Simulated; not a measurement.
# V_N-V_Al in AlN (F-43m), charge +1

Wanted: the geometry of V_N-V_Al at charge +1 in AlN (F-43m), and the states that it brings. We take a cell of 54 host atoms with 1 N and 1 Al taken out.

Calculated with an electronic-structure code; plane-wave PAW DFT, r2SCAN, HSE06 and PBE0; relaxation and single points of a defect supercell at fixed charge in a uniform background.

## (1) Starting point

The cell holds 52 atoms: 26 Al and 26 N. Its edges and angles: a = 9.269 Å, b = 9.269 Å, c = 9.269 Å, α = 60.0°, β = 60.0°, γ = 60.0°. It derives from AlN (space group F-43m). Nearest the centre at fractional (0.375, 0.375, 0.542): N28 at 2.38 Å, N12 at 2.38 Å, N24 at 2.38 Å, Al31 at 2.38 Å, Al43 at 2.38 Å, Al27 at 2.38 Å, Al33 at 3.23 Å, Al45 at 3.23 Å. The cell carries charge +1.

As a file:

```xyz
52
Lattice="0.0000 6.5542 6.5542 6.5542 0.0000 6.5542 6.5542 6.5542 0.0000" Properties=species:S:1:pos:R:3 pbc="T T T"
Al    0.0000    0.0000    0.0000
N     1.0924    1.0924    1.0924
Al    2.1847    2.1847    0.0000
N     3.2771    3.2771    1.0924
Al    4.3695    4.3695    0.0000
N     5.4618    5.4618    1.0924
Al    2.1847    0.0000    2.1847
N     3.2771    1.0924    3.2771
Al    4.3695    2.1847    2.1847
N     5.4618    3.2771    3.2771
Al    6.5542    4.3695    2.1847
N     7.6466    5.4618    3.2771
Al    4.3695    0.0000    4.3695
N     5.4618    1.0924    5.4618
Al    6.5542    2.1847    4.3695
N     7.6466    3.2771    5.4618
Al    8.7389    4.3695    4.3695
N     9.8313    5.4618    5.4618
Al    0.0000    2.1847    2.1847
N     1.0924    3.2771    3.2771
Al    2.1847    4.3695    2.1847
N     3.2771    5.4618    3.2771
Al    4.3695    6.5542    2.1847
N     5.4618    7.6466    3.2771
Al    2.1847    2.1847    4.3695
N     3.2771    3.2771    5.4618
Al    4.3695    4.3695    4.3695
N     7.6466    7.6466    5.4618
Al    4.3695    2.1847    6.5542
N     5.4618    3.2771    7.6466
Al    6.5542    4.3695    6.5542
N     7.6466    5.4618    7.6466
Al    8.7389    6.5542    6.5542
N     9.8313    7.6466    7.6466
Al    0.0000    4.3695    4.3695
N     1.0924    5.4618    5.4618
Al    2.1847    6.5542    4.3695
N     3.2771    7.6466    5.4618
Al    4.3695    8.7389    4.3695
N     5.4618    9.8313    5.4618
Al    2.1847    4.3695    6.5542
N     3.2771    5.4618    7.6466
Al    4.3695    6.5542    6.5542
N     5.4618    7.6466    7.6466
Al    6.5542    8.7389    6.5542
N     7.6466    9.8313    7.6466
Al    4.3695    4.3695    8.7389
N     5.4618    5.4618    9.8313
Al    6.5542    6.5542    8.7389
N     7.6466    7.6466    9.8313
Al    8.7389    8.7389    8.7389
N     9.8313    9.8313    9.8313
```

The host's dielectric constants go in as inputs: 4.64 for the electrons alone, 8.51 with the ions, computed on the host (DFPT, PBEsol, on the r2SCAN cell), and a cell off the functional's own equilibrium shifts the ionic part.

The cell's shortest repeat is 9.3 Å.

The total moment is held at 1 μB.

## (2) Relaxing the atoms, r2SCAN

Each atom starts 0.05 Å or so off its site in a random direction: a symmetric start keeps its symmetry, and would miss off-centre moves and Jahn–Teller distortions. Forces are taken at one point at (¼, ¼, ¼). The cell holds 1 electron fewer than the neutral one, with a uniform background that keeps it neutral on the whole. The electron count is odd, so at least one spin is unpaired; this run locks the moment at 1 μB.

File qp1_M1.relax/input.yaml:

```yaml
crystal:
  lattice:
    - [0.0, 2.18472995, 2.18472995]
    - [2.18472995, 0.0, 2.18472995]
    - [2.18472995, 2.18472995, 0.0]
  atoms:
    - { symbol: Al, position: [0.0, 0.0, 0.0] }
    - { symbol: "N", position: [0.25, 0.25, 0.25] }
  supercell: [3, 3, 3]
  defects: [{ vacancy: 27 }, { vacancy: 28 }]
total_charge: 1
basis:
  ecutwfc: 500
  xc_grid: 2
hamiltonian:
  xc: r2scan
  pseudopotentials: { kind: paw, paw: { folder: soft_1 } }
kpoints:
  mp_grid: { grid: [1, 1, 1], shift: [0.25, 0.25, 0.25] }
magnetization:
  spin_polarized: true
  initial_magnetization: 1
  spin_locking: { lock_magnetization: hard }
scf:
  occupations: { method: fixed }
  max_iter: 100
output:
  forces: true
  charged_corrections:
    epsilon: 4.64
    static_epsilon: 8.51
    defect_position: [0.375, 0.375, 0.541667]
relax:
  f_tol: 0.02
  max_steps: 60
  random_displacement: { amplitude: 0.05, seed: 3566 }
checkpoint:
  write: "../qp1_M1.relax.run"
  compress: false
  write_wavefunctions: true
  write_every: 100000
```

Launch:

```bash
$ dft run input.yaml --threads 8 --pin off --max-ram 18841MiB --backend cpu --events-out ev --progress --plain --runs-dir out
```

Numbers of over 12 decimals in the logs are rounded to 6 here.

Output:

```text
[... repeated set-up lines and file paths are left out, and long positions are rounded to six places ...]
Warning: This run holds its total moment fixed (magnetization.spin_locking.lock_magnetization: hard) and mixes its density by anderson or broyden (scf.mixing.algorithm, typed or taken by auto). [...]
Engine: dft, aarch64-unknown-linux-gnu
Pseudopotentials: kind: paw
Pseudopotential: Al, paw, valence charge 3, recommended cutoff 500 eV (meta_gga), soft_1/Al.paw
Pseudopotential: N, paw, valence charge 5, recommended cutoff 500 eV (meta_gga), soft_1/N.paw
Functional definition: r2SCAN
  parameter k0 = 0.174
  parameter k1 = 0.065
  parameter a1 = 4.9479
  exchange = r2scan_x(k0 = k0, k1 = k1, a1 = a1)
  correlation = r2scan_c
Crystal: 52 atoms, lattice volume = 563.102 Å³
Basis set: ecut = 500 eV, 14331 PW (Γ), exchange–correlation on 144×144×144 points (8 copies of the dense FFT grid, shifted against one another)
Bands: 156, of which v1, the nominal top of the filled ones, is band 104 counted from 1 (103 counted from 0)
Symmetry: 1 space group operations
k-points: 1
Non-local potential: Al, projectors of the file, l = 0: 2, l = 1: 2, l = 2: 1
Non-local potential: N, projectors of the file, l = 0: 2, l = 1: 2, l = 2: 1
PAW form: soft (Blöchl's): semilocal exchange-correlation on the pseudo side does not see the compensation charge
PAW frozen core: Al, regenerated for the run's functional (the file was generated under x = pbe(κ = 0.804, μ = 0.219515), c = pbe(β = 0.066725))
PAW frozen core: N, regenerated for the run's functional (the file was generated under x = pbe(κ = 0.804, μ = 0.219515), c = pbe(β = 0.066725))
PAW one-centre angular grid: Al, 302 points (default); XC on 160 Gauss nodes
PAW one-centre angular grid: N, 302 points (default); XC on 160 Gauss nodes
Initial density: superposition of atomic densities (chi_scale 0.1, normalization cell, long waves kept (reshape's long-wave potential 0.15 eV rms))
Starting moments: Σ|m| = 1 μB on 52 of 52 sites
Initial wavefunctions: pseudopotential atomic-orbital guess
Functional: x = r2scan, c = r2scan; τ floored in thin density (d = 2e-4 eV/Å³)
SCF iter   1: F=—  HF=-24165.700588 eV  |F-HF|=—  |Δ(HF+E_count)|=         —  Δρ=6.99e-2 (↑6.97e-2 ↓6.99e-2)  dr2=1.44e2  dr2_τ=3.68e0  dr2_m=3.36e-1  M=1.000 μB ∫|m|=1.014 μB  β_m=1.20  ethr=3.10e-3  ⟨swp⟩=5.0  Hψ=1032  notcnv=0  defer=100
preconditioner: auto → Resta (q_TF=auto, 2.309 Å⁻¹)  ε∞=3.3  [insulator: Δε(μ)=0.183 eV  Ē_g=14.917 eV  n_scr=112 (ndim 8)  ℏωp=22.5 eV  f_vac=0.000  ε∞_Penn≈3.3]
spin=Collinear: Resta preconditioning applied to the charge; magnetization (m = ρ↑ − ρ↓) channel mixes plain (no charge-response kernel on spin).
SCF iter   2: F=—  HF=-24137.897591 eV  |F-HF|=—  |Δ(HF+E_count)|=    2.78e1  Δρ=3.70e-2 (↑3.70e-2 ↓3.61e-2)  dr2=3.73e1  dr2_τ=4.12e-1  dr2_m=7.46e-2  M=1.000 μB ∫|m|=1.665 μB  β_m=1.20  ethr=3.10e-3  ⟨swp⟩=3.0  Hψ=549  notcnv=0  defer=101  κ⁻¹=1.0e0(r=1)
SCF iter   3: F=—  HF=-24134.253066 eV  |F-HF|=—  |Δ(HF+E_count)|=    3.64e0  Δρ=2.40e-2 (↑2.40e-2 ↓2.07e-2)  dr2=1.13e1  dr2_τ=2.32e-1  dr2_m=1.86e-1  M=1.000 μB ∫|m|=2.624 μB  β_m=1.20  ethr=3.10e-3  ⟨swp⟩=2.5  Hψ=484  notcnv=0  defer=97  κ⁻¹=3.7e-1(r=2)
SCF iter   4: F=—  HF=-24134.450518 eV  |F-HF|=—  |Δ(HF+E_count)|=   1.97e-1  Δρ=1.56e-2 (↑1.56e-2 ↓1.45e-2)  dr2=3.41e0  dr2_τ=4.07e-2  dr2_m=3.82e-2  M=1.000 μB ∫|m|=3.069 μB  β_m=1.20  ethr=3.10e-3  ⟨swp⟩=2.0  Hψ=491  notcnv=0  defer=101  κ⁻¹=1.8e-2(r=3)
SCF iter   5: F=—  HF=-24134.714593 eV  |F-HF|=—  |Δ(HF+E_count)|=   2.64e-1  Δρ=9.18e-3 (↑8.07e-3 ↓9.18e-3)  dr2=9.82e-1  dr2_τ=1.31e-2  dr2_m=2.60e-2  M=1.000 μB ∫|m|=3.223 μB  β_m=1.20  ethr=1.65e-3  ⟨swp⟩=2.5  Hψ=438  notcnv=0  defer=101  κ⁻¹=3.6e-3(r=4)
SCF iter   6: F=—  HF=-24134.759506 eV  |F-HF|=—  |Δ(HF+E_count)|=   4.49e-2  Δρ=4.70e-3 (↑4.59e-3 ↓4.70e-3)  dr2=3.86e-1  dr2_τ=3.89e-3  dr2_m=1.92e-3  M=1.000 μB ∫|m|=3.246 μB  β_m=1.20  ethr=4.75e-4  ⟨swp⟩=2.5  Hψ=437  notcnv=0  defer=101  κ⁻¹=2.0e-3(r=5)
SCF iter   7: F=—  HF=-24134.788370 eV  |F-HF|=—  |Δ(HF+E_count)|=   2.89e-2  Δρ=2.50e-3 (↑2.01e-3 ↓2.50e-3)  dr2=6.09e-2  dr2_τ=1.76e-3  dr2_m=7.45e-3  M=1.000 μB ∫|m|=3.235 μB  β_m=1.20  ethr=1.87e-4  ⟨swp⟩=2.0  Hψ=389  notcnv=0  defer=101  κ⁻¹=3.7e-4(r=6)
SCF iter   8: F=—  HF=-24134.816584 eV  |F-HF|=—  |Δ(HF+E_count)|=   2.82e-2  Δρ=1.03e-3 (↑8.32e-4 ↓1.03e-3)  dr2=9.88e-3  dr2_τ=2.28e-4  dr2_m=1.35e-3  M=1.000 μB ∫|m|=3.233 μB  β_m=1.20  ethr=2.94e-5  ⟨swp⟩=2.5  Hψ=400  notcnv=0  defer=101  κ⁻¹=1.2e-4(r=7)
SCF iter   9: F=—  HF=-24134.822732 eV  |F-HF|=—  |Δ(HF+E_count)|=   6.15e-3  Δρ=4.42e-4 (↑4.42e-4 ↓4.27e-4)  dr2=2.43e-3  dr2_τ=3.63e-5  dr2_m=2.24e-5  M=1.000 μB ∫|m|=3.226 μB  β_m=1.20  ethr=4.77e-6  ⟨swp⟩=2.5  Hψ=495  notcnv=0  defer=101  κ⁻¹=1.6e-5(r=8)
SCF iter  10: F=—  HF=-24134.823364 eV  |F-HF|=—  |Δ(HF+E_count)|=   6.31e-4  Δρ=2.19e-4 (↑2.19e-4 ↓2.16e-4)  dr2=7.30e-4  dr2_τ=8.27e-6  dr2_m=7.64e-6  M=1.000 μB ∫|m|=3.220 μB  β_m=1.20  ethr=1.17e-6  ⟨swp⟩=2.0  Hψ=387  notcnv=0  defer=101  κ⁻¹=9.5e-6(r=8)
SCF iter  11: F=—  HF=-24134.823595 eV  |F-HF|=—  |Δ(HF+E_count)|=   2.32e-4  Δρ=8.13e-5 (↑8.13e-5 ↓6.96e-5)  dr2=1.22e-4  dr2_τ=1.30e-6  dr2_m=2.89e-6  M=1.000 μB ∫|m|=3.219 μB  β_m=1.20  ethr=3.53e-7  ⟨swp⟩=2.0  Hψ=396  notcnv=0  defer=101  κ⁻¹=1.4e-5(r=8)
SCF iter  12: F=—  HF=-24134.823629 eV  |F-HF|=—  |Δ(HF+E_count)|=   3.32e-5  Δρ=3.99e-5 (↑3.45e-5 ↓3.99e-5)  dr2=2.83e-5  dr2_τ=2.92e-7  dr2_m=4.67e-7  M=1.000 μB ∫|m|=3.220 μB  β_m=1.20  ethr=5.91e-8  ⟨swp⟩=2.0  Hψ=383  notcnv=0  defer=101  κ⁻¹=6.9e-6(r=8)
SCF iter  13: F=-24134.823633 eV  HF=-24134.823634 eV  |F-HF|=5.10e-7  |Δ(HF+E_count)|=   5.34e-6  Δρ=2.18e-5 (↑1.67e-5 ↓2.18e-5)  dr2=6.56e-6  dr2_τ=7.90e-8  dr2_m=1.97e-7  M=1.000 μB ∫|m|=3.220 μB  ethr=4.83e-9  ⟨swp⟩=3.5  Hψ=707  notcnv=0
SCF 1 converged in 13 iterations: F = -24134.823633 eV  dr2 = 6.56e-6
  greatest PAW one-centre occupation: 0.818 electrons in one spin orbital (limit 2), on the N atom at site 23 (counted from 0), in its partial waves of l = 0
relax step   1: F+E_penalty+E_count = -24134.82363336 eV  Δ(F+E_penalty+E_count) = +0.000e0 eV  max|allowed force component| = 2.329e0 eV/Å  Δτ_max = 0.0000 Å  (13 SCF iters, dr2 threshold 1.00e-5 eV, accepted)
[... the SCF cycles and remarks between the steps are left out from here to the last step ...]
relax step   2: F+E_penalty+E_count = -24136.74788704 eV  Δ(F+E_penalty+E_count) = -1.924e0 eV  max|allowed force component| = 1.197e0 eV/Å  Δτ_max = 0.1751 Å  (9 SCF iters, dr2 threshold 1.00e-4 eV, accepted)
[...]
SCF iter   4: F=—  HF=-24137.363528 eV  |F-HF|=—  |Δ(HF+E_count)|=   1.72e-5  Δρ=1.50e-4 (↑1.07e-4 ↓1.50e-4)  dr2=3.41e-4  dr2_τ=2.61e-6  dr2_m=1.16e-5  M=1.000 μB ∫|m|=3.150 μB  β_m=1.20  ethr=3.93e-7  ⟨swp⟩=2.5  Hψ=399  notcnv=0  defer=94  κ⁻¹=1.6e-2(r=3)
SCF iter   5: F=—  HF=-24137.363535 eV  |F-HF|=—  |Δ(HF+E_count)|=   6.79e-6  Δρ=7.16e-5 (↑7.06e-5 ↓7.16e-5)  dr2=1.02e-4  dr2_τ=9.34e-7  dr2_m=9.04e-7  M=1.000 μB ∫|m|=3.149 μB  β_m=1.20  ethr=1.65e-7  ⟨swp⟩=2.0  Hψ=399  notcnv=0  defer=94  κ⁻¹=9.8e-3(r=4)
SCF iter   6: F=—  HF=-24137.363529 eV  |F-HF|=—  |Δ(HF+E_count)|=   6.17e-6  Δρ=4.81e-5 (↑3.47e-5 ↓4.81e-5)  dr2=3.10e-5  dr2_τ=5.33e-7  dr2_m=2.35e-6  M=1.000 μB ∫|m|=3.149 μB  β_m=1.20  ethr=4.95e-8  ⟨swp⟩=2.0  Hψ=377  notcnv=0  defer=94  κ⁻¹=2.4e-3(r=5)
SCF iter   7: F=—  HF=-24137.363299 eV  |F-HF|=—  |Δ(HF+E_count)|=   2.29e-4  Δρ=2.20e-5 (↑2.07e-5 ↓2.20e-5)  dr2=1.03e-5  dr2_τ=7.44e-8  dr2_m=1.94e-7  M=1.000 μB ∫|m|=3.149 μB  β_m=1.20  ethr=1.50e-8  ⟨swp⟩=2.0  Hψ=397  notcnv=0  defer=94  κ⁻¹=6.2e-4(r=6)
SCF iter   8: F=—  HF=-24137.363301 eV  |F-HF|=—  |Δ(HF+E_count)|=   1.22e-6  Δρ=1.08e-5 (↑7.96e-6 ↓1.08e-5)  dr2=1.71e-6  dr2_τ=1.43e-8  dr2_m=5.06e-8  M=1.000 μB ∫|m|=3.149 μB  β_m=1.20  ethr=4.96e-9  ⟨swp⟩=2.0  Hψ=397  notcnv=0  defer=94  κ⁻¹=7.6e-5(r=7)
SCF iter   9: F=—  HF=-24137.363301 eV  |F-HF|=—  |Δ(HF+E_count)|=   2.36e-7  Δρ=3.43e-6 (↑3.00e-6 ↓3.43e-6)  dr2=1.81e-7  dr2_τ=2.33e-9  dr2_m=6.13e-9  M=1.000 μB ∫|m|=3.149 μB  β_m=1.20  ethr=8.28e-10  ⟨swp⟩=2.0  Hψ=397  notcnv=0  defer=94  κ⁻¹=3.1e-5(r=8)
SCF iter  10: F=-24137.363301 eV  HF=-24137.363301 eV  |F-HF|=2.42e-8  |Δ(HF+E_count)|=   7.83e-8  Δρ=1.81e-6 (↑1.64e-6 ↓1.81e-6)  dr2=4.20e-8  dr2_τ=4.61e-10  dr2_m=5.07e-10  M=1.000 μB ∫|m|=3.149 μB  ethr=4.83e-11  ⟨swp⟩=4.0  Hψ=734  notcnv=0
SCF 5 converged in 10 iterations: F = -24137.363301 eV  dr2 = 4.20e-8
relax step   5: F+E_penalty+E_count = -24137.36330100 eV  Δ(F+E_penalty+E_count) = -1.006e-2 eV  max|allowed force component| = 1.620e-2 eV/Å  Δτ_max = 0.0181 Å  (10 SCF iters, accepted)
NSCF: frozen V_eff on 1 k-points
the band table was solved once a step of the walk had ended and its energy, with any forces and stress, was formed, with the checks that follow a solve (1902 applications of the Hamiltonian). They found nothing against the state; [...]
iter 1 solved again at ethr=2.03e-11 eV; its pass at ethr=3.10e-3 eV (dr2=4.20e-8 eV) is discarded
SCF iter   1: F=—  HF=-24137.363301 eV  |F-HF|=—  |Δ(HF+E_count)|=         —  Δρ=1.81e-6 (↑1.64e-6 ↓1.81e-6)  dr2=4.19e-8  dr2_τ=4.60e-10  dr2_m=5.05e-10  M=1.000 μB ∫|m|=3.149 μB  β_m=1.20  ethr=2.03e-11  ⟨swp⟩=1.0  Hψ=870  notcnv=0
SCF iter   2: F=-24137.363301 eV  HF=-24137.363301 eV  |F-HF|=1.55e-8  |Δ(HF+E_count)|=   1.44e-8  Δρ=1.30e-6 (↑1.25e-6 ↓1.30e-6)  dr2=2.30e-8  dr2_τ=2.50e-10  dr2_m=3.68e-11  M=1.000 μB ∫|m|=3.149 μB  ethr=2.03e-11  ⟨swp⟩=3.0  Hψ=607  notcnv=0
SCF 6 converged in 2 iterations: F = -24137.363301 eV  dr2 = 2.30e-8
NSCF: frozen V_eff on 1 k-points
the band table was solved once a step of the walk had ended and its energy, with any forces and stress, was formed, with the checks that follow a solve (1274 applications of the Hamiltonian). They found nothing against the state; [...]
SCF converged after 2 iterations
Stability not checked: this state was not tested for a lower state beside it, because the mixer in use, unlike msr1, does not test its closes by its own steps (another_mixer; see scf.mixing.algorithm and scf.lower_state_search)
Magnetization: 1.0000 μB (104.0000 up, 103.0000 down)
Absolute magnetization: 3.1558 μB (∫|ρ↑−ρ↓|, with the PAW one-centre terms)
Spin contamination: 0.9618 ħ² per cell (⟨S²⟩ above its minimum at these occupations)
Per-site moments (μB) at R_I (Å): [(3.425914849637591e-5, 0.778759), (-0.00305389, 0.773222), (-0.00252525, 0.773222), [... 49 left out ...]
Free energy (F): -24137.363301 eV
Harris-Foulkes:  -24137.363301 eV  (|F-HF|=1.55e-8)
Internal energy: -24137.363301 eV  (E = F + TS)
E sigma→0 (E₀):  -24137.363301 eV
Fermi energy:    7.000028 (↑ 6.422730, ↓ 7.000028) eV
--- Per-component energies (eV) ---
  E_band       = 204.176779
  E_kinetic    = 4084.212262
  E_local      = -6030.284601  (includes V_loc(G=0)·N_el)
  E_nonlocal   = 1134.855605
  E_hartree    = 2267.521635
  E_xc         = -2488.140786
  E_vxc        = -3042.848028  (∫ρ·V_xc dr)
  E_paw        = -15729.261845  (= ΣΔE_a)
  E_vpaw       = -639.416774  (= ΣTr[D̂ρ^β])
  E_aug_tail   = -0.000197  (compensation charges beyond the density's cutoff)
  E_vtau       = 162.615414  (kinetic-family band-sum trace: ∫τ·v_τ [+ j·A + Jᵃ·Aᵃ] dr)
  E_ewald      = -7373.933878
  E_core_change = -2.331495  (= ΣΔE_core)
  E_smearing   = -0.000000  (= −TS)
  E_closure    = 0.000000  (closes the sum)
  E_deformation_potential = 16.560976  (in the stress; not in F)
  Σ components = -24137.363301   (vs F -24137.363301, Δ=0.00e0)
--- Forces (eV/Å), atoms counted from 1 ---
  atom   1  Al     0.00011766     0.00080181    -0.00050760
  atom   2  N      0.00190840    -0.00313664    -0.00126846
  [... 9 atoms left out ...]
  atom  12  N      0.00960896    -0.00519503    -0.01085787
  [... 11 atoms left out ...]
  atom  24  N      0.00474644    -0.00641236     0.00472696
  [... 2 atoms left out ...]
  atom  27  Al    -0.00608469    -0.00262663    -0.00383121
  atom  28  N      0.00325771    -0.00198745     0.00232333
  [... 2 atoms left out ...]
  atom  31  Al    -0.00577178    -0.00005008     0.00113792
  atom  32  N      0.00083995     0.00009098     0.00199959
  atom  33  Al    -0.00035681    -0.00074100     0.00340957
  [... 5 atoms left out ...]
  atom  39  Al     0.00983179    -0.01079860    -0.01481491
  [... 3 atoms left out ...]
  atom  43  Al     0.00232334     0.00111841    -0.00776401
  [... 1 atom left out ...]
  atom  45  Al     0.00122836    -0.00034892    -0.00613875
  [... 7 atoms left out ...]
  max |Σ_I F_I| component: 1.10e-2 eV/Å
--- Charged-cell corrections in eV (Makov–Payne, q = +1.000 e, ε = 8.510) ---
  F (periodic)     = -24137.363301  (uncorrected; the corrections below are reported, never added to it)
  E_corr1          = +0.295917  (monopole, q²α_M/2εL)
  F Makov-Payne    = -24137.067384  (F + E_corr1; no measured alignment; for a localised charge, not one spread in a band: unchecked)
  no potential alignment in this run, which stands beside a crystal: run the host's input off dft write-host-input, and read the two finished runs by dft place-levels (neither reads a slab, a wire or a sheet, whose cell leaves a vacuum)
--- Band table (eV) ---
  k-point 0 ↑: bands = ["-9.3862", "-8.6916", "-8.3585", "-8.2846", [... 148 left out ...] "17.5390", "17.5481", "17.5866", "17.9386"]
  k-point 0 ↓: bands = ["-9.3494", "-8.6573", "-8.3645", "-8.2549", [... 148 left out ...] "17.5638", "17.5965", "17.6400", "17.9754"]
--- Relaxed structure (5 steps of the walk, 4 accepted, 0 SCFs on fresh bases) ---
  F+E_penalty+E_count = -24137.36330100 eV   max|allowed force component| = 1.620e-2 eV/Å
  atoms:
    - { symbol: Al, position: [-0.000721, 0.000202, -5.127440455757106e-5] }
    - { symbol: N, position: [0.082238, 0.083180, 0.085284] }
    [... 9 atoms left out ...]
    - { symbol: N, position: [0.058332, 0.425558, 0.758421] }
    [... 11 atoms left out ...]
    - { symbol: N, position: [0.425215, 0.057324, 0.759236] }
    [... 2 atoms left out ...]
    - { symbol: Al, position: [0.325752, 0.326719, 0.327532] }
    - { symbol: N, position: [0.426553, 0.427174, 0.760815] }
    [... 2 atoms left out ...]
    - { symbol: Al, position: [0.326041, 0.686424, 0.327080] }
    - { symbol: N, position: [0.416262, 0.749310, 0.417530] }
    - { symbol: Al, position: [0.329600, 0.669596, 0.667419] }
    [... 5 atoms left out ...]
    - { symbol: Al, position: [0.667158, 0.001419, 0.667278] }
    [... 3 atoms left out ...]
    - { symbol: Al, position: [0.685833, 0.327192, 0.326547] }
    [... 1 atom left out ...]
    - { symbol: Al, position: [0.669008, 0.330510, 0.667200] }
    [... 7 atoms left out ...]
```

Run time: 47 s. Hardware: 8 threads of Arm Neoverse V2, shared host; peak memory 1.8 GiB; 5.9 min of CPU time.

Relaxation path:

```csv
step,energy less that of the first step (eV),largest force component (eV/Å)
1,0.0000,2.3287
2,-1.9243,1.1971
3,-2.5296,0.2679
4,-2.5284,0.2995
5,-2.5397,0.0162
```

Relaxation step 4 was tried and not accepted.

The atoms that moved most (Å, from the sites as typed, ahead of the random displacement, the mean shift of all atoms taken out):

```csv
atom,dx,dy,dz,length
N28,0.134,0.135,0.137,0.234
N24,-0.116,0.116,-0.111,0.198
N12,0.108,-0.109,-0.103,0.184
Al27,-0.087,-0.088,-0.090,0.153
Al43,-0.091,0.081,0.088,0.150
Al31,0.083,-0.089,0.085,0.148
Al25,-0.004,-0.004,-0.031,0.031
Al45,-0.021,0.018,0.000,0.028
```

The largest force component ends at 0.0162 eV/Å, within the tolerance of 0.02 eV/Å. The energy fell by 2.54 eV, counted from the randomly displaced start.

Neighbours of the ideal centre at the end:

```csv
atom,distance (Å)
Al43,2.517
Al31,2.519
Al27,2.519
N12,2.557
N24,2.566
N28,2.602
N38,3.219
N22,3.220
N44,3.222
N10,3.224
N32,3.225
Al39,3.229
N16,3.229
Al17,3.233
Al11,3.234
Al23,3.235
```

[end of part 1 of 3]

[Logs are printed without paths, hosts, clocks, repeated set-up lines and the standing remarks that a program may print on its own settings, such as how far it seeks lower states.]

[Hosts, paths, dates, database ids (printed as entryN), source tags and the programs' standing remarks are cut or masked in the printed files.]

[A defect's name tells the site on which it was built; relaxed atoms can leave that site.]

[For some hosts the program warned that the k-mesh of the response run may be too coarse for force constants and the static dielectric constant; such warnings are not shown here.]
